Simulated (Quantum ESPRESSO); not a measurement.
# Complex bands of Li2O (antifluorite type) under compression and tension, part 3 of 4

How does squeezing or stretching Li2O (antifluorite type) change its quality as a tunnel barrier?

Quantum ESPRESSO 7.5; plane-wave DFT, PBE, GBRV ultrasoft pseudopotentials.

So far: The structure; Ground state, a = 4.371 Å; Complex bands with pwcond.x, a = 4.371 Å; SCF with pw.x, a = 4.511 Å.

## Step 5: Complex band structure, a = 4.511 Å

Level of this step: complex band structure by pwcond; plane-wave DFT, PBE, GBRV ultrasoft pseudopotentials (Quantum ESPRESSO).

The input, a1.cbs.in:

```
&inputcond
  outdir = './out'
  prefixl = 'a1.scf'
  band_file = 'a1.cbs'
  ikind = 0
  ewind = 4.0
  epsproj = 1e-05
  nz1 = 7
  energy0 = 7.02
  denergy = -0.27
/
3
  0.00000000 0.00000000 1.00000000
  0.50000000 0.00000000 1.00000000
  0.50000000 0.50000000 1.00000000
31
```

Command:

```
$ OMP_NUM_THREADS=1 mpirun -n 2 pwcond.x -in a1.cbs.in > a1.cbs.out
```

The log of the run:

```text
[banner, memory and clock lines left out]
Program PWCOND v.7.5 starts
[citation notice left out]

[...]
./out/a1.scf.save/

     IMPORTANT: XC functional enforced from input :
     Exchange-correlation= PBE
                           (   1   4   3   4   0   0   0)
     Any further DFT definition will be discarded
     Please, verify this is what you really want

     Check: negative core charge=   -0.000003
     Reading collected, re-writing distributed wavefunctions

===== INPUT FILE containing the left lead =====

     GEOMETRY:

[...]
Right moving states:
   k1(2pi/a)   k2(2pi/a)   E-Ef (eV)
 Left moving states:
   k1(2pi/a)   k2(2pi/a)   E-Ef (eV)
[... further energies and points left out ...]
---  E-Ef =   -0.8100000  k =    0.5000000   0.5000000
---  ie =         30  ik =          3
 Nchannels of the left tip =            0
 Right moving states:
   k1(2pi/a)   k2(2pi/a)   E-Ef (eV)
 Left moving states:
   k1(2pi/a)   k2(2pi/a)   E-Ef (eV)

---  E-Ef =   -1.0800000  k =    0.5000000   0.5000000
---  ie =         31  ik =          3
 Nchannels of the left tip =            0
 Right moving states:
   k1(2pi/a)   k2(2pi/a)   E-Ef (eV)
 Left moving states:
   k1(2pi/a)   k2(2pi/a)   E-Ef (eV)

[...]
```

Wall time 36 s (2 MPI ranks of Intel Xeon Platinum 8488C (Sapphire Rapids), shared host); peak memory 0.14 GiB; 71 s of CPU time.

Read from the output:

```
peak of the smallest κ at the zone centre : 0.508 Å⁻¹
energy of the peak at the zone centre     : 2.7 eV
```

K across = (0, 0) in the cell's reciprocal vectors; values within 0.0025 1/Å of each other count once, columns are sorted by size at each energy, a dash where no further value was kept. The Im kz of the slowest decaying states by energy, zero at the highest filled level of the SCF mesh:

| energy (eV) | decay 1 (Å⁻¹) | decay 2 (Å⁻¹) | decay 3 (Å⁻¹) |
| --- | --- | --- | --- |
| -1.08 | 0.782 | 1.59 | 1.88 |
| -0.81 | 0.791 | 1.57 | 1.88 |
| -0.54 | 0.794 | 1.56 | 1.87 |
| -0.27 | 0.792 | 1.55 | 1.86 |
| 0.00 | 0.016 | 0.787 | 1.53 |
| 0.27 | 0.247 | 0.333 | 0.78 |
| 0.54 | 0.332 | 0.456 | 0.77 |
| 0.81 | 0.387 | 0.542 | 0.758 |
| 1.08 | 0.426 | 0.608 | 0.744 |
| 1.35 | 0.455 | 0.661 | 0.728 |
| 1.62 | 0.476 | 0.705 | 0.71 |
| 1.89 | 0.491 | 0.691 | 0.743 |
| 2.16 | 0.5 | 0.67 | 0.775 |
| 2.43 | 0.506 | 0.646 | 0.803 |
| 2.70 | 0.508 | 0.621 | 0.828 |
| 2.97 | 0.505 | 0.593 | 0.85 |
| 3.24 | 0.5 | 0.561 | 0.869 |
| 3.51 | 0.491 | 0.527 | 0.887 |
| 3.78 | 0.478 | 0.488 | 0.902 |
| 4.05 | 0.443 | 0.461 | 0.917 |
| 4.32 | 0.391 | 0.439 | 0.929 |
| 4.59 | 0.325 | 0.412 | 0.941 |
| 4.86 | 0.237 | 0.378 | 0.951 |
| 5.13 | 0.047 | 0.333 | 0.961 |
| 5.40 | 0.272 | 0.97 | 1.20 |
| 5.67 | 0.171 | 0.979 | 1.18 |
| 5.94 | 0.987 | 1.16 | 1.42 |
| 6.21 | 0.996 | 1.14 | 1.39 |
| 6.48 | 1.00 | 1.11 | 1.35 |
| 6.75 | 0.17 | 1.01 | 1.09 |
| 7.02 | 0.253 | 1.03 | 1.07 |

## Step 6: SCF with pw.x, a = 4.65 Å

The input, a2.scf.in:

```
&control
  prefix = 'a2.scf'
  outdir = './out'
  pseudo_dir = './pseudo'
  calculation = 'scf'
  tprnfor = .true.
/
&system
  ibrav = 0
  nat = 6
  ntyp = 2
  ecutwfc = 40
  ecutrho = 200
  occupations = 'fixed'
  nbnd = 16
/
&electrons
  conv_thr = 1e-09
  mixing_beta = 0.6
  electron_maxstep = 120
/
ATOMIC_SPECIES
  O   15.9990  o_pbe_v1.2.uspp.F.UPF
  Li  6.9400  li_pbe_v1.4.uspp.F.UPF
CELL_PARAMETERS angstrom
  3.28804653251745 0.00000000000000 0.00000000000000
  0.00000000000000 3.28804653251745 0.00000000000000
  0.00000000000000 0.00000000000000 4.65000000000000
ATOMIC_POSITIONS crystal
  O   0.000000000000 0.000000000000 0.000000000000
  Li  0.500000000000 0.000000000000 0.250000000000
  Li  0.000000000000 0.500000000000 0.250000000000
  O   0.500000000000 0.500000000000 0.500000000000
  Li  0.500000000000 0.000000000000 0.750000000000
  Li  0.000000000000 0.500000000000 0.750000000000
K_POINTS automatic
  8 8 6 0 0 0
```

Command:

```
$ OMP_NUM_THREADS=1 mpirun -n 2 pw.x -nk 2 -in a2.scf.in > a2.scf.out
```

The log of the run:

```text
[banner, memory and clock lines left out]
Program PWSCF v.7.5 starts
[...]
Message from routine setup:
[...]
number of electrons       =        24.00
     number of Kohn-Sham states=           16
     kinetic-energy cutoff     =      40.0000  Ry
     charge density cutoff     =     200.0000  Ry
[...]
number of k points=    60
[...]
Dense  grid:    16135 G-vectors     FFT dimensions: (  27,  27,  40)
[...]
Starting wfcs are   28 randomized atomic wfcs
[...]
estimated scf accuracy    <       0.18954125 Ry
[...]
estimated scf accuracy    <       0.02366784 Ry
[...]
estimated scf accuracy    <       0.00102635 Ry
[...]
estimated scf accuracy    <       0.00012210 Ry
[...]
estimated scf accuracy    <       0.00005351 Ry
[...]
estimated scf accuracy    <       0.00000038 Ry
[...]
estimated scf accuracy    <       0.00000091 Ry
[...]
estimated scf accuracy    <       0.00000010 Ry
[...]
estimated scf accuracy    <          5.9E-09 Ry
[...]
estimated scf accuracy    <          1.3E-09 Ry
[...]
highest occupied, lowest unoccupied level (ev):     2.6541    7.6162
!    total energy              =    -123.01073607 Ry
     estimated scf accuracy    <          8.9E-10 Ry
[...]
one-electron contribution =     -51.23412052 Ry
     hartree contribution      =      30.91282649 Ry
     xc contribution           =     -28.73274260 Ry
     ewald contribution        =     -73.95669944 Ry
     convergence has been achieved in  11 iterations
[...]
Total force =     0.000043     Total SCF correction =     0.000000
[...]
```

Run time: 9.4 s. Hardware: 2 MPI ranks; peak memory 0.17 GiB; 18 s of CPU time.

This step gave:

```
free energy                          : -1673.6463 eV
valence top, on the run's zero       : 2.654 eV
conduction bottom, on the run's zero : 7.616 eV
gap by band count                    : 4.962 eV
```

The run needed 11 iterations to bring the estimated error under 1e-09 Ry.

## Step 7: Complex band structure, a = 4.65 Å

a2.cbs.in, as its differences from the input of step 5:

```diff
@@ -2,4 +2,4 @@
   outdir = './out'
-  prefixl = 'a1.scf'
-  band_file = 'a1.cbs'
+  prefixl = 'a2.scf'
+  band_file = 'a2.cbs'
   ikind = 0
```

Command:

```
$ OMP_NUM_THREADS=1 mpirun -n 2 pwcond.x -in a2.cbs.in > a2.cbs.out
```

The log of the run:

```text
[banner, memory and clock lines left out]
Program PWCOND v.7.5 starts
[citation notice left out]

[...]
./out/a2.scf.save/

     IMPORTANT: XC functional enforced from input :
     Exchange-correlation= PBE
                           (   1   4   3   4   0   0   0)
     Any further DFT definition will be discarded
     Please, verify this is what you really want

     Check: negative core charge=   -0.000003
     Reading collected, re-writing distributed wavefunctions

===== INPUT FILE containing the left lead =====

     GEOMETRY:

[...]
Right moving states:
   k1(2pi/a)   k2(2pi/a)   E-Ef (eV)
 Left moving states:
   k1(2pi/a)   k2(2pi/a)   E-Ef (eV)
[... further energies and points left out ...]
---  E-Ef =   -0.8100000  k =    0.5000000   0.5000000
---  ie =         30  ik =          3
 Nchannels of the left tip =            0
 Right moving states:
   k1(2pi/a)   k2(2pi/a)   E-Ef (eV)
 Left moving states:
   k1(2pi/a)   k2(2pi/a)   E-Ef (eV)

---  E-Ef =   -1.0800000  k =    0.5000000   0.5000000
---  ie =         31  ik =          3
 Nchannels of the left tip =            0
 Right moving states:
   k1(2pi/a)   k2(2pi/a)   E-Ef (eV)
 Left moving states:
   k1(2pi/a)   k2(2pi/a)   E-Ef (eV)

[...]
```

Elapsed: 36 s, on 2 MPI ranks; peak memory 0.13 GiB; 71 s of CPU time.

This step gave:

```
peak of the smallest κ at the zone centre : 0.469 Å⁻¹
energy of the peak at the zone centre     : 2.43 eV
```

K across = (0, 0) in the cell's reciprocal vectors; values within 0.0025 1/Å of each other count once, columns are sorted by size at each energy, a dash where no further value was kept. Im kz of the slowest decaying states against energy, zero at the highest filled level of the SCF mesh:

| energy (eV) | decay 1 (Å⁻¹) | decay 2 (Å⁻¹) | decay 3 (Å⁻¹) |
| --- | --- | --- | --- |
| -1.08 | 0.765 | 1.58 | 1.87 |
| -0.81 | 0.777 | 1.57 | 1.87 |
| -0.54 | 0.781 | 1.56 | 1.86 |
| -0.27 | 0.78 | 1.54 | 1.85 |
| 0.00 | 0.022 | 0.776 | 1.53 |
| 0.27 | 0.241 | 0.343 | 0.769 |
| 0.54 | 0.321 | 0.468 | 0.759 |
| 0.81 | 0.373 | 0.555 | 0.747 |
| 1.08 | 0.409 | 0.621 | 0.733 |
| 1.35 | 0.434 | 0.674 | 0.717 |
| 1.62 | 0.451 | 0.7 | 0.719 |
| 1.89 | 0.462 | 0.68 | 0.756 |
| 2.16 | 0.468 | 0.658 | 0.789 |
| 2.43 | 0.469 | 0.635 | 0.817 |
| 2.70 | 0.465 | 0.608 | 0.842 |
| 3.24 | 0.446 | 0.547 | 0.883 |
| 3.51 | 0.429 | 0.51 | 0.901 |
| 3.78 | 0.407 | 0.468 | 0.917 |
| 4.05 | 0.378 | 0.419 | 0.932 |
| 4.32 | 0.341 | 0.358 | 0.945 |
| 4.59 | 0.279 | 0.29 | 0.958 |
| 4.86 | 0.15 | 0.216 | 0.97 |
| 5.13 | 0.033 | 0.982 | 1.20 |
| 5.40 | 0.993 | 1.18 | 1.40 |
| 5.67 | 1.01 | 1.16 | 1.36 |
| 5.94 | 1.02 | 1.13 | 1.32 |
| 6.21 | 0.171 | 1.04 | 1.11 |
| 6.48 | 0.255 | 1.06 | 1.09 |
| 6.75 | 0.307 | 1.06 | 1.12 |
| 7.02 | 0.345 | 1.04 | 1.11 |

K across = (1/2, 0) in the cell's reciprocal vectors; values within 0.0025 1/Å of each other count once, columns are sorted by size at each energy, a dash where no further value was kept. The Im kz of the slowest decaying states by energy, zero at the highest filled level of the SCF mesh:

| energy (eV) | decay 1 (Å⁻¹) | decay 2 (Å⁻¹) | decay 3 (Å⁻¹) |
| --- | --- | --- | --- |
| -1.08 | 1.00 | 1.01 | 1.64 |
| -0.81 | 0.868 | 0.876 | 1.63 |
| -0.54 | 0.553 | 0.582 | 1.62 |
| -0.27 | 0.241 | 0.245 | 0.666 |
| 0.00 | 0.382 | 0.385 | 0.857 |
| 0.27 | 0.476 | 0.479 | 0.943 |
| 0.54 | 0.549 | 0.552 | 0.995 |
| 0.81 | 0.611 | 1.03 | 1.03 |
| 1.08 | 0.665 | 0.668 | 1.05 |
| 1.35 | 0.715 | 1.07 | - |
| 1.62 | 0.761 | 0.764 | 1.08 |
| 1.89 | 0.806 | 0.809 | 1.09 |
| 2.16 | 0.852 | 0.855 | 1.09 |
| 2.43 | 0.899 | 0.902 | 1.09 |
| 2.70 | 0.949 | 0.953 | 1.09 |
| 3.24 | 1.06 | 1.07 | 1.09 |
| 3.51 | 1.08 | 1.12 | 1.13 |
| 3.78 | 1.08 | 1.09 | 1.10 |
| 4.05 | 1.02 | 1.03 | 1.07 |
| 4.32 | 0.957 | 0.961 | 1.06 |
| 4.59 | 0.898 | 0.902 | 1.05 |
| 4.86 | 0.845 | 0.848 | 1.04 |
| 5.13 | 0.794 | 0.797 | 1.02 |
| 5.40 | 0.745 | 0.748 | 1.01 |
| 5.67 | 0.697 | 0.998 | - |
| 5.94 | 0.647 | 0.65 | 0.983 |
| 6.21 | 0.596 | 0.967 | 1.25 |
| 6.48 | 0.541 | 0.95 | 1.22 |
| 6.75 | 0.481 | 0.932 | 1.2 |
| 7.02 | 0.413 | 0.913 | 1.18 |

K across = (1/2, 1/2) in the cell's reciprocal vectors; values within 0.0025 1/Å of each other count once, columns are sorted by size at each energy, a dash where no further value was kept. Im kz of the slowest decaying states against energy, zero at the highest filled level of the SCF mesh:

| energy (eV) | decay 1 (Å⁻¹) | decay 2 (Å⁻¹) | decay 3 (Å⁻¹) |
| --- | --- | --- | --- |
| -1.08 | 0.287 | 0.844 | - |
| -0.81 | 0.371 | 1.19 | 2.35 |
| -0.54 | 0.42 | 1.25 | 2.33 |
| -0.27 | 0.452 | 1.30 | 2.31 |
| 0.00 | 0.473 | 1.33 | 2.30 |
| 0.27 | 0.488 | 1.36 | 2.28 |
| 0.54 | 0.496 | 1.38 | 2.26 |
| 0.81 | 0.5 | 1.39 | 2.24 |
| 1.08 | 0.501 | 1.40 | 2.23 |
| 1.35 | 0.498 | 1.41 | 2.21 |
| 1.62 | 0.493 | 1.42 | 2.19 |
| 1.89 | 0.484 | 1.43 | 2.17 |
| 2.16 | 0.473 | 1.43 | 2.15 |
| 2.43 | 0.459 | 1.43 | 2.13 |
| 2.70 | 0.443 | 1.43 | 2.12 |
| 2.97 | 0.424 | 1.43 | 2.10 |
| 3.24 | 0.401 | 1.43 | 2.08 |
| 3.51 | 0.375 | 1.43 | 2.06 |
| 3.78 | 0.344 | 1.43 | 2.04 |
| 4.05 | 0.307 | 1.43 | 2.02 |
| 4.32 | 0.262 | 1.42 | 2.00 |
| 4.59 | 0.202 | 1.42 | 1.98 |
| 4.86 | 0.108 | 1.41 | 1.96 |
| 5.13 | 1.41 | 1.94 | 2.23 |
| 5.40 | 1.4 | 1.92 | 2.21 |
| 5.67 | 1.39 | 1.90 | 2.19 |
| 5.94 | 1.39 | 1.88 | 2.18 |
| 6.21 | 1.38 | 1.85 | 2.16 |
| 6.48 | 1.37 | 1.83 | 2.15 |
| 6.75 | 1.36 | 1.81 | 2.13 |
| 7.02 | 1.34 | 1.79 | 2.11 |

## Step 8: Self-consistent run, a = 4.79 Å

a3.scf.in, as its differences from the input of step 6:

```diff
@@ -1,3 +1,3 @@
 &control
-  prefix = 'a2.scf'
+  prefix = 'a3.scf'
   outdir = './out'
@@ -25,5 +25,5 @@
 CELL_PARAMETERS angstrom
-  3.28804653251745 0.00000000000000 0.00000000000000
-  0.00000000000000 3.28804653251745 0.00000000000000
-  0.00000000000000 0.00000000000000 4.65000000000000
+  3.38704148188356 0.00000000000000 0.00000000000000
+  0.00000000000000 3.38704148188356 0.00000000000000
+  0.00000000000000 0.00000000000000 4.79000000000000
 ATOMIC_POSITIONS crystal
```

Command:

```
$ OMP_NUM_THREADS=1 mpirun -n 2 pw.x -nk 2 -in a3.scf.in > a3.scf.out
```

The log of the run:

```text
[banner, memory and clock lines left out]
Program PWSCF v.7.5 starts
[...]
Message from routine setup:
[...]
number of electrons       =        24.00
     number of Kohn-Sham states=           16
     kinetic-energy cutoff     =      40.0000  Ry
     charge density cutoff     =     200.0000  Ry
[...]
number of k points=    60
[...]
Dense  grid:    17705 G-vectors     FFT dimensions: (  30,  30,  45)
[...]
Starting wfcs are   28 randomized atomic wfcs
[...]
estimated scf accuracy    <       0.19610264 Ry
[...]
estimated scf accuracy    <       0.02317188 Ry
[...]
estimated scf accuracy    <       0.00013966 Ry
[...]
estimated scf accuracy    <       0.00013357 Ry
[...]
estimated scf accuracy    <       0.00001780 Ry
[...]
estimated scf accuracy    <       0.00000445 Ry
[...]
estimated scf accuracy    <       0.00000058 Ry
[...]
estimated scf accuracy    <       0.00000017 Ry
[...]
estimated scf accuracy    <          5.7E-09 Ry
[...]
estimated scf accuracy    <       0.00000002 Ry
[...]
estimated scf accuracy    <          2.7E-09 Ry
[...]
estimated scf accuracy    <          1.4E-09 Ry
[...]
highest occupied, lowest unoccupied level (ev):     2.0997    6.6211
!    total energy              =    -123.00178227 Ry
     estimated scf accuracy    <          9.7E-11 Ry
[...]
one-electron contribution =     -54.63216970 Ry
     hartree contribution      =      32.02169659 Ry
     xc contribution           =     -28.59618340 Ry
     ewald contribution        =     -71.79512576 Ry
     convergence has been achieved in  13 iterations
[...]
Total force =     0.000015     Total SCF correction =     0.000000
[...]
```

Wall time 12 s (2 MPI ranks); peak memory 0.18 GiB; 24 s of CPU time.

This step gave:

| Item | Value |
| --- | --- |
| free energy | -1673.5245 eV |
| valence top, on the run's zero | 2.100 eV |
| conduction bottom, on the run's zero | 6.621 eV |
| gap by band count | 4.521 eV |

## Step 9: Complex bands with pwcond.x, a = 4.79 Å

a3.cbs.in, as its differences from the input of step 7:

```diff
@@ -2,4 +2,4 @@
   outdir = './out'
-  prefixl = 'a2.scf'
-  band_file = 'a2.cbs'
+  prefixl = 'a3.scf'
+  band_file = 'a3.cbs'
   ikind = 0
```

Command:

```
$ OMP_NUM_THREADS=1 mpirun -n 2 pwcond.x -in a3.cbs.in > a3.cbs.out
```

The log of the run:

```text
[banner, memory and clock lines left out]
Program PWCOND v.7.5 starts
[citation notice left out]

[...]
./out/a3.scf.save/

     IMPORTANT: XC functional enforced from input :
     Exchange-correlation= PBE
                           (   1   4   3   4   0   0   0)
     Any further DFT definition will be discarded
     Please, verify this is what you really want

     Check: negative core charge=   -0.000003
     Reading collected, re-writing distributed wavefunctions

===== INPUT FILE containing the left lead =====

     GEOMETRY:

[...]
Right moving states:
   k1(2pi/a)   k2(2pi/a)   E-Ef (eV)
 Left moving states:
   k1(2pi/a)   k2(2pi/a)   E-Ef (eV)
[... further energies and points left out ...]
---  E-Ef =   -0.8100000  k =    0.5000000   0.5000000
---  ie =         30  ik =          3
 Nchannels of the left tip =            0
 Right moving states:
   k1(2pi/a)   k2(2pi/a)   E-Ef (eV)
 Left moving states:
   k1(2pi/a)   k2(2pi/a)   E-Ef (eV)

---  E-Ef =   -1.0800000  k =    0.5000000   0.5000000
---  ie =         31  ik =          3
 Nchannels of the left tip =            0
 Right moving states:
   k1(2pi/a)   k2(2pi/a)   E-Ef (eV)
 Left moving states:
   k1(2pi/a)   k2(2pi/a)   E-Ef (eV)

[...]
```

Wall time 43 s (2 MPI ranks); peak memory 0.14 GiB.

This step gave:

```
peak of the smallest κ at the zone centre : 0.432 Å⁻¹
energy of the peak at the zone centre     : 1.89 eV
```

K across = (0, 0) in the cell's reciprocal vectors; values within 0.0025 1/Å of each other count once, columns are sorted by size at each energy, a dash where no further value was kept. The Im kz of the slowest decaying states by energy, zero at the highest filled level of the SCF mesh:

| energy (eV) | decay 1 (Å⁻¹) | decay 2 (Å⁻¹) | decay 3 (Å⁻¹) |
| --- | --- | --- | --- |
| -1.08 | 0.746 | 1.58 | 1.87 |
| -0.81 | 0.761 | 1.56 | 1.86 |
| -0.54 | 0.767 | 1.55 | 1.85 |
| -0.27 | 0.767 | 1.54 | 1.84 |
| 0.00 | 0.023 | 0.764 | 1.52 |
| 0.27 | 0.234 | 0.351 | 0.757 |
| 0.54 | 0.311 | 0.479 | 0.748 |
| 0.81 | 0.359 | 0.566 | 0.736 |
| 1.08 | 0.391 | 0.633 | 0.723 |
| 1.35 | 0.412 | 0.687 | 0.707 |
| 1.62 | 0.425 | 0.689 | 0.731 |
| 1.89 | 0.432 | 0.669 | 0.769 |
| 2.16 | 0.432 | 0.647 | 0.801 |
| 2.43 | 0.428 | 0.623 | 0.83 |
| 2.70 | 0.418 | 0.595 | 0.855 |
| 3.24 | 0.382 | 0.531 | 0.897 |
| 3.51 | 0.354 | 0.492 | 0.915 |
| 3.78 | 0.315 | 0.446 | 0.932 |
| 4.05 | 0.262 | 0.39 | 0.948 |
| 4.32 | 0.179 | 0.319 | 0.963 |
| 4.59 | 0.212 | 0.978 | 1.22 |
| 4.86 | 0.993 | 1.2 | 1.38 |
| 5.13 | 1.01 | 1.18 | 1.34 |
| 5.40 | 1.03 | 1.16 | 1.29 |
| 5.67 | 0.139 | 1.06 | 1.13 |
| 5.94 | 0.241 | 1.11 | 1.13 |
| 6.21 | 0.299 | 1.08 | 1.12 |
| 6.48 | 0.34 | 1.06 | 1.10 |
| 6.75 | 0.37 | 1.03 | 1.08 |
| 7.02 | 0.392 | 1.00 | 1.06 |

[end of part 3 of 4]

[Logs are printed without paths, hosts, clocks, repeated set-up lines and the standing remarks that a program may print on its own settings, such as how far it seeks lower states.]

[Hosts, paths, dates, database ids (printed as entryN), source tags and the programs' standing remarks are cut or masked in the printed files.]

[Maps of the electrostatic potential energy from the unnamed code leave out the sawtooth potential of an applied field or a dipole correction, so their vacuum need not be flat; planar profiles and work functions include it.]
